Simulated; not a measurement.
# BAs monolayer under uniaxial strain along the armchair direction, normal to a, with the width clamped, part 2 of 3

Aim: how do the optical modes of BAs monolayer shift and split under this strain?

DFT PBE, scalar-relativistic, plane waves, PAW; PAW set soft_1.

So far: The structure; Bringing the structure to rest.

### Step 3. Tight relaxation

Phonons need small forces and stress, so the relaxation is finished with tight tolerances on 9×9×1 k points.

File input.yaml:

```yaml
crystal:
  lattice:
    - [3.3844683208, 0.0, 0.0]
    - [-1.6922341604, 2.9310355441, 0.0]
    - [0.0, 0.0, 23.8]
  atoms:
    - { symbol: B, position: [0.3333333333, 0.6666666667, 0.4201680672] }
    - { symbol: As, position: [0.6666666667, 0.3333333333, 0.4201680672] }
  periodic: [true, true, false]
kpoints:
  mp_grid: { grid: [9, 9, 1] }
hamiltonian:
  xc: pbe
  pseudopotentials: { kind: paw, paw: { folder: soft_1 } }
scf:
  occupations: { method: fixed }
output:
  forces: true
  stress: true
  eigenvalues: true
  write_density: true
  write_potential: true
  elf: true
  volumetric_format: npy
relax:
  adjacent_minimum: "off"
  f_tol: 0.001
  max_steps: 60
  cell: { stress_2d_tol: 0.002 }
```

Command:

```console
$ dft run input.yaml --threads 4 --pin off --max-ram 16384MiB --backend cpu --events-out ev --progress --plain --runs-dir out
```

Numbers of over 12 decimals in the logs are rounded to 6 here.

The log of the run:

```text
[...]
Crystal: 2 atoms, lattice volume = 236.096 Å³
Basis set: ecut = 420 eV, 4651 PW (Γ), exchange–correlation on 48×48×320 points (8 copies of the dense FFT grid, shifted against one another)
Bands: 13, of which v1, the nominal top of the filled ones, is band 9 counted from 1 (8 counted from 0)
Symmetry: 12 space group operations
[...]
k-points: 12 of 81 (time reversal used)
[...]
° read free of the cell's end (the report's vacuum.weakly_bound_levels)
--- Relaxed structure (1 steps of the walk, 1 accepted, 1 SCFs on fresh bases) ---
[...]
cell:  # Å, volume = 236.0959 Å³
    - [3.384468, 0.0, 0.0]
    - [-1.692234, 2.931036, 0.0]
    - [0.0, 0.0, 23.8]
  atoms:
    - { symbol: B, position: [0.333333, 0.666667, 0.420168] }
    - { symbol: As, position: [0.666667, 0.333333, 0.420168] }
[key lines of the parts left out:]
SCF converged after 7 iterations
Free energy (F): -5011.348326 eV
Fermi energy:    -4.908456 eV
P = ½ c Tr σ = -0.0002 N/m
```

Run time: 2.3 s. Hardware: 4 threads of Arm Neoverse V2, shared host; peak memory 0.46 GiB.

Little changed from the start: no atom moved by 0.005 Å and no cell edge by 0.1 %.

Electrostatic potential energy in the ab plane at fractional z = 0.420, with atoms of B and As within 0.2 Å of it. With pseudopotentials it is smooth inside the atoms' cores, unlike the true potential.

Values in eV, 14 rows by 14 columns, each cell a mean:
```
 -3  -3  -4  -6  -9 -13 -16 -15 -12  -8  -5  -4  -3  -3
 -3  -4  -5  -9 -17 -27 -30 -25 -15  -8  -5  -4  -3  -3
 -5  -6  -9 -20 -35 -43 -44 -34 -18  -8  -5  -5  -5  -5
 -7  -9 -18 -36 -46 -47 -46 -35 -17  -8  -7  -9  -9  -8
-11 -13 -28 -44 -47 -47 -43 -27 -13 -12 -16 -19 -19 -16
-16 -18 -33 -45 -47 -43 -31 -18 -17 -22 -22 -22 -23 -23
-18 -17 -28 -38 -37 -28 -19 -19 -22 -15  -7  -9 -17 -23
-16 -13 -18 -21 -19 -14 -18 -21 -11   7  11   5 -13 -23
-12  -9  -9 -10  -9 -14 -21 -14   7  16  17   7 -15 -22
 -7  -6  -5  -6  -8 -18 -21  -5  13  17  11  -6 -21 -17
 -5  -4  -4  -5 -10 -21 -20  -5   9   9  -6 -20 -19 -10
 -4  -3  -4  -5 -11 -21 -22 -15 -10 -14 -21 -19 -11  -6
 -3  -3  -4  -5 -10 -19 -23 -23 -22 -22 -17 -10  -6  -4
 -3  -3  -4  -5  -8 -14 -18 -20 -18 -13  -8  -5  -4  -3
```
Columns run along a (3.4 Å; values clipped at the 3rd and 97th percentile), rows up along b (3.4 Å). Atoms in or near the plane, at fractional coordinates: B at (0.33, 0.67), As at (0.67, 0.33).

ELF in the ab plane at fractional z = 0.420, with atoms of B and As within 0.2 Å of it. It is the smooth field of the valence electrons, not physical close to the nuclei.

Values, 14 rows by 14 columns, each cell a mean:
```
0.05 0.10 0.24 0.47 0.70 0.84 0.88 0.88 0.83 0.67 0.43 0.21 0.09 0.04
0.13 0.23 0.38 0.54 0.67 0.75 0.77 0.75 0.69 0.55 0.36 0.21 0.12 0.10
0.33 0.44 0.53 0.53 0.43 0.35 0.38 0.48 0.57 0.54 0.43 0.31 0.24 0.24
0.57 0.67 0.64 0.40 0.12 0.05 0.14 0.44 0.65 0.67 0.55 0.44 0.39 0.44
0.75 0.82 0.70 0.28 0.02 0.04 0.33 0.70 0.81 0.73 0.59 0.51 0.51 0.60
0.84 0.88 0.72 0.29 0.10 0.34 0.74 0.88 0.82 0.67 0.52 0.48 0.55 0.69
0.86 0.88 0.71 0.42 0.41 0.73 0.88 0.84 0.70 0.45 0.30 0.32 0.49 0.72
0.84 0.82 0.67 0.55 0.67 0.83 0.83 0.70 0.43 0.17 0.11 0.18 0.45 0.71
0.76 0.70 0.57 0.57 0.70 0.76 0.69 0.46 0.17 0.08 0.07 0.17 0.47 0.69
0.58 0.46 0.40 0.48 0.60 0.61 0.51 0.27 0.09 0.07 0.11 0.29 0.52 0.61
0.33 0.23 0.24 0.35 0.47 0.52 0.45 0.27 0.14 0.15 0.28 0.45 0.50 0.46
0.14 0.10 0.15 0.27 0.42 0.52 0.52 0.44 0.39 0.43 0.50 0.49 0.40 0.27
0.05 0.05 0.12 0.27 0.46 0.61 0.67 0.68 0.68 0.66 0.58 0.44 0.26 0.12
0.03 0.05 0.14 0.34 0.58 0.75 0.82 0.84 0.82 0.73 0.56 0.33 0.14 0.05
```
Columns run along a (3.4 Å), rows up along b (3.4 Å). Atoms in or near the plane, at fractional coordinates: B at (0.33, 0.67), As at (0.67, 0.33).

Valence density in the ab plane at fractional z = 0.420, with atoms of B and As within 0.2 Å of it. It is the smooth field of the valence electrons, not physical close to the nuclei.

Values in e/Å³, 14 rows by 14 columns, each cell a mean:
```
 0  0  0  0  0  1  1  1  1  0  0  0  0  0
 0  0  0  0  1  1  1  1  1  0  0  0  0  0
 0  0  0  1  1  1  1  1  1  0  0  0  0  0
 0  0  1  1  1  1  1  1  1  0  0  0  0  0
 1  1  1  1  0  0  1  1  1  1  1  1  0  1
 1  1  1  1  1  1  1  1  1  1  1  1  1  1
 1  1  1  1  1  1  1  1  1  3  6  5  2  1
 1  1  1  1  1  1  1  1  4 15 20 12  4  1
 1  0  0  0  0  1  1  3 14 35 33 14  3  1
 0  0  0  0  0  1  1  7 23 37 22  6  1  1
 0  0  0  0  0  1  2  6 15 15  6  2  1  0
 0  0  0  0  0  1  1  3  5  3  1  1  0  0
 0  0  0  0  0  1  1  1  1  1  1  0  0  0
 0  0  0  0  0  1  1  1  1  1  0  0  0  0
```
Columns run along a (3.4 Å), rows up along b (3.4 Å). Atoms in or near the plane, at fractional coordinates: B at (0.33, 0.67), As at (0.67, 0.33).

The forces vanish by symmetry, within the tolerances set.

### Step 4. Modes at rest

The force constants come from the linear response of the density to a displacement.

The modes at rest are the reference of the series.

input.yaml, the sections that differ from step 3:

```yaml
output:
  eigenvalues: true
phonons:
  method: dfpt
# crystal, kpoints, hamiltonian, scf: as in step 3
# relax: removed
```

The log of the run:

```text
Warning: crystal.symmetry: narrowed to the stabiliser of the run's FFT grids — unitary ops 12 → 6. A phonons.method: dfpt run fills in the rows of the dynamical matrix that it does not solve by its symmetry operations, which is exact only for operations that map its FFT grids onto themselves: filled in by any other, the frequencies could depend on the order in which like atoms are typed, or, by more than the grids' own error, on where the crystal sits among the grids' points. Excluded: 6 operations. The run can therefore solve more perturbations, solve them on more k-points, or both, and cost more. [rest of the remark cut]
[...]
Crystal: 2 atoms, lattice volume = 236.096 Å³
Basis set: ecut = 420 eV, 4651 PW (Γ), exchange–correlation on 48×48×320 points (8 copies of the dense FFT grid, shifted against one another)
Bands: 13, of which v1, the nominal top of the filled ones, is band 9 counted from 1 (8 counted from 0)
Symmetry: 12 space group operations
k-points: 25 of 81 (irreducible under 2 space group operations, time reversal used)
[...]
SCF iter   1: F=—  HF=-5011.992368 eV  |F-HF|=—  |Δ(HF+E_count)|=         —  Δρ=2.64e-2  dr2=2.35e0  ethr=3.10e-3  ⟨swp⟩=6.0  Hψ=1921  notcnv=0  defer=43
[...]
SCF iter   9: F=-5011.348326 eV  HF=-5011.348326 eV  |F-HF|=4.91e-11  |Δ(HF+E_count)|=  7.00e-11  Δρ=1.78e-7  dr2=8.97e-11  ethr=1.00e-12  ⟨swp⟩=17.6  Hψ=3227  notcnv=0
SCF 1 converged in 9 iterations: F = -5011.348326 eV  dr2 = 8.97e-11
[...]
DFPT response loops at Γ: preconditioner auto → none (the input reference at scf.mixing.eps_inf says where Resta's filter doesn't serve); β = 0.50; Broyden in place of MSR1
SCF converged after 9 iterations
Free energy (F): -5011.348326 eV
[...]
Internal energy: -5011.348326 eV  (E = F + TS)
E sigma→0 (E₀):  -5011.348326 eV
Fermi energy:    -4.908458 eV
[...]
--- Band table (eV; the first three rows and the last of 25) ---
  k-point 0: bands = [... 5 lower, -18.7266, -8.8248, -6.4434, -6.4434, -1.3031 (-1.3032°), -1.1161 (-1.1162°), -0.2618, -0.0914]
  k-point 1: bands = [... 5 lower, -18.5566, -8.6319, -7.4925, -6.7965, -1.1074 (-1.1075°), -0.9687 (-0.9688°), -0.0538, 0.4668]
  k-point 2: bands = [... 5 lower, -18.0584, -9.4844, -8.0640, -7.5000, -1.5593, -0.4187 (-0.4189°), 0.2050, 0.6517]
  k-point 24: bands = [... 5 lower, -16.8600, -11.7078, -9.6105, -6.6421, -2.1895, 0.3707, 1.2244, 1.9842]
  ° read free of the cell's end (the report's vacuum.weakly_bound_levels)
--- Phonons (Γ-DFPT): 4 representative perturbations + reference, on 25 of 81 k-points (Σ response iterations 16) ---
  ASR residual: 2.948e-4 → 0.000e0 eV/Å²; symmetrization residual: 8.859e-7 eV/Å²
  The last average, over the group as it would stand without the narrowing to the FFT grids, took up to 1.066e-14 eV/Å² of the zone centre's force constants
  ASR residual per site (eV/Å²): 2.95e-4 2.35e-4
  Γ frequencies (cm⁻¹): 0.00 0.00 0.00 185.76 805.42 805.42
  non-analytic LO–TO correction: not included (Born effective charges unavailable; polar crystals: no LO–TO splitting at Γ)
```

It took 8.2 s on 4 threads; peak memory 0.7 GiB.

Numbers from this step:

```
sum-rule residual before enforcement                    : 2.95e-4 eV/Å²
point group                                             : -6m2
highest optical mode at the zone centre (no LO-TO term) : 805.4 cm⁻¹
lowest optical zone-centre mode                         : 185.8 cm⁻¹
```

Without the LO-TO term. Patterns of degenerate modes are one choice out of their space. The modes at Γ (shares of kinetic energy by element, %):

```tsv
mode	frequency (cm⁻¹)	symmetry	B %	As %
1	0.0	acoustic	13	87
2	0.0	acoustic	13	87
3	0.0	acoustic	13	87
4	185.8	A2''	87	13
5	805.4	E'	87	13
6	805.4	E'	87	13
```

Displacements in mode 4 (185.8 cm⁻¹), the largest set to 1:
```
B1   0.00  0.00  1.00
As2  0.00  0.00 -0.14
```

Displacements in mode 5 (805.4 cm⁻¹), the largest set to 1:
```
B1   0.00  1.00  0.00
As2  0.00 -0.14  0.00
```

Before it was imposed, the acoustic sum rule was missed by 2.9e-4 eV/Å². Small misses are needed for a sound result but don't prove that mesh and cutoff are converged. The lowest optical mode is real, 186 cm⁻¹.

### Step 5. A member of the series: uniaxial strain of +5 % along the armchair direction, normal to a, with the width clamped

The cell takes a uniaxial strain of +5 % along the armchair direction, normal to a, with the width clamped. The cell is held, and the atoms relax in it.

input.yaml, the sections that differ from step 4:

```yaml
crystal:
  lattice:
    - [3.3844683208, 0.0, 0.0]
    - [-1.6922341604, 3.0775873211, 0.0]
    - [0.0, 0.0, 23.8]
  atoms:
    - { symbol: B, position: [0.3345825608, 0.6691651215, 0.4201680672] }
    - { symbol: As, position: [0.6654174392, 0.3308348785, 0.4201680672] }
  periodic: [true, true, false]
scf:
  occupations: { method: gaussian, width: 0.02 }
output:
  forces: true
  stress: true
  eigenvalues: true
relax:
  adjacent_minimum: "off"
  f_tol: 0.001
  max_steps: 60
# kpoints, hamiltonian: as in step 4
# phonons: removed
```

The log of the run:

```text
[...]
° read free of the cell's end (the report's vacuum.weakly_bound_levels)
--- Relaxed structure (4 steps of the walk, 4 accepted, 0 SCFs on fresh bases) ---
  F+E_penalty+E_count = -5011.25907839 eV   max|allowed force component| = 4.877e-5 eV/Å
  cell:  # Å, volume = 247.9007 Å³
    - [3.3844683208, 0.0, 0.0]
    - [-1.6922341604, 3.0775873211, 0.0]
    - [0.0, 0.0, 23.8]
  atoms:
    - { symbol: B, position: [0.334756, 0.669511, 0.420168] }
    - { symbol: As, position: [0.665244, 0.330489, 0.420168] }
[key lines of the parts left out:]
SCF converged after 2 iterations
Free energy (F): -5011.259078 eV
Fermi energy:    -4.611292 eV
P = ½ c Tr σ = -3.4079 N/m
```

It took 7 s on 4 threads; peak memory 0.51 GiB.

No atom moved by 0.005 Å in the relaxation.

Numbers from this step:

```
gap on the k-mesh : 0.8368 eV
area per atom     : 5.208 Å²
```

The largest force component left is 0.049 meV/Å.

### Step 6. Zone-centre modes of the member: uniaxial strain of +5 % along the armchair direction, normal to a, with the width clamped

The zone-centre modes follow for uniaxial strain of +5 % along the armchair direction, normal to a, with the width clamped.

input.yaml, the sections that differ from step 5:

```yaml
crystal:
  lattice:
    - [3.3844683208, 0.0, 0.0]
    - [-1.6922341604, 3.0775873211, 0.0]
    - [0.0, 0.0, 23.8]
  atoms:
    - { symbol: B, position: [0.3347556414, 0.6695112829, 0.4201680672] }
    - { symbol: As, position: [0.6652443586, 0.3304887171, 0.4201680672] }
  periodic: [true, true, false]
scf:
  occupations: { method: fixed }
output:
  eigenvalues: true
phonons:
  method: dfpt
# kpoints, hamiltonian: as in step 5
# relax: removed
```

The log of the run:

```text
[...]
Crystal: 2 atoms, lattice volume = 247.901 Å³
Basis set: ecut = 420 eV, 4825 PW (Γ), exchange–correlation on 48×48×320 points (8 copies of the dense FFT grid, shifted against one another)
Bands: 13, of which v1, the nominal top of the filled ones, is band 9 counted from 1 (8 counted from 0)
Symmetry: 4 space group operations
k-points: 25 of 81 (irreducible under 2 space group operations, time reversal used)
[...]
SCF iter   1: F=—  HF=-5011.740848 eV  |F-HF|=—  |Δ(HF+E_count)|=         —  Δρ=2.28e-2  dr2=1.79e0  ethr=3.10e-3  ⟨swp⟩=5.7  Hψ=1890  notcnv=0  defer=44
[...]
SCF iter  10: F=-5011.259078 eV  HF=-5011.259078 eV  |F-HF|=2.27e-11  |Δ(HF+E_count)|=  7.46e-11  Δρ=8.77e-8  dr2=1.70e-11  ethr=1.00e-12  ⟨swp⟩=17.6  Hψ=3082  notcnv=0
SCF 1 converged in 10 iterations: F = -5011.259078 eV  dr2 = 1.70e-11
[...]
SCF converged after 10 iterations
Free energy (F): -5011.259078 eV
[...]
Internal energy: -5011.259078 eV  (E = F + TS)
E sigma→0 (E₀):  -5011.259078 eV
Fermi energy:    -5.029699 eV
[...]
--- Band table (eV; the first three rows and the last of 25) ---
  k-point 0: bands = [... 5 lower, -18.4579, -8.6338, -6.7969, -6.3887, -2.3277, -1.2194 (-1.2196°), -0.4233, -0.2598]
  k-point 1: bands = [... 5 lower, -18.3084, -8.4620, -7.8698, -6.6783, -1.5211 (-1.5211°), -1.0235 (-1.0237°), -0.3427, -0.0746]
  k-point 2: bands = [... 5 lower, -17.8735, -9.7678, -7.9577, -7.2696, -1.5366, -0.4703 (-0.4705°), -0.2761, 0.5472]
  k-point 24: bands = [... 5 lower, -16.6214, -11.7785, -9.5186, -6.4938, -2.4403, -0.5681, 0.7531, 1.3527]
  ° read free of the cell's end (the report's vacuum.weakly_bound_levels)
[...]
ASR residual: 1.587e-4 → 0.000e0 eV/Å²; symmetrization residual: 8.052e-7 eV/Å²
[...]
ASR residual per site (eV/Å²): 1.59e-4 6.88e-5
  Γ frequencies (cm⁻¹): 0.00 0.00 0.00 193.70 714.21 748.06
[...]
```

It took 12 s on 4 threads; peak memory 0.71 GiB.

Numbers from this step:

```yaml
sum_rule_residual_before_enforcement: 1.59e-4 eV/Å²
point_group: mm2
highest_optical_mode_at_the_zone_centre_no_lo_to_term: 748.1 cm⁻¹
lowest_optical_zone_centre_mode: 193.7 cm⁻¹
```

Without the LO-TO term. Patterns of degenerate modes are one choice out of their space. Modes at Γ, with each element's share of the kinetic energy:

```tsv
mode	frequency (cm⁻¹)	symmetry	B %	As %
1	0.0	acoustic	13	87
2	0.0	acoustic	13	87
3	0.0	acoustic	13	87
4	193.7	B1	87	13
5	714.2	A1	87	13
6	748.1	B2	87	13
```

Displacements in mode 4 (193.7 cm⁻¹), the largest set to 1:
```
B1   0.00  0.00  1.00
As2  0.00  0.00 -0.14
```

Displacements in mode 6 (748.1 cm⁻¹), the largest set to 1:
```
B1   1.00  0.00  0.00
As2 -0.14  0.00  0.00
```

The lowest optical mode is real, 194 cm⁻¹, and the highest lies at 748.1 cm⁻¹.

For the highest optical mode at the zone centre (no LO-TO term), step 4 gave 805 cm⁻¹; this run, with strain 5 %, gives 748 cm⁻¹ (-7 %).

(Part 2 of 3 ends here.)

[Logs are printed without paths, hosts, clocks, repeated set-up lines and the standing remarks that a program may print on its own settings, such as how far it seeks lower states.]

[Hosts, paths, dates, database ids (printed as entryN), source tags and the programs' standing remarks are cut or masked in the printed files.]
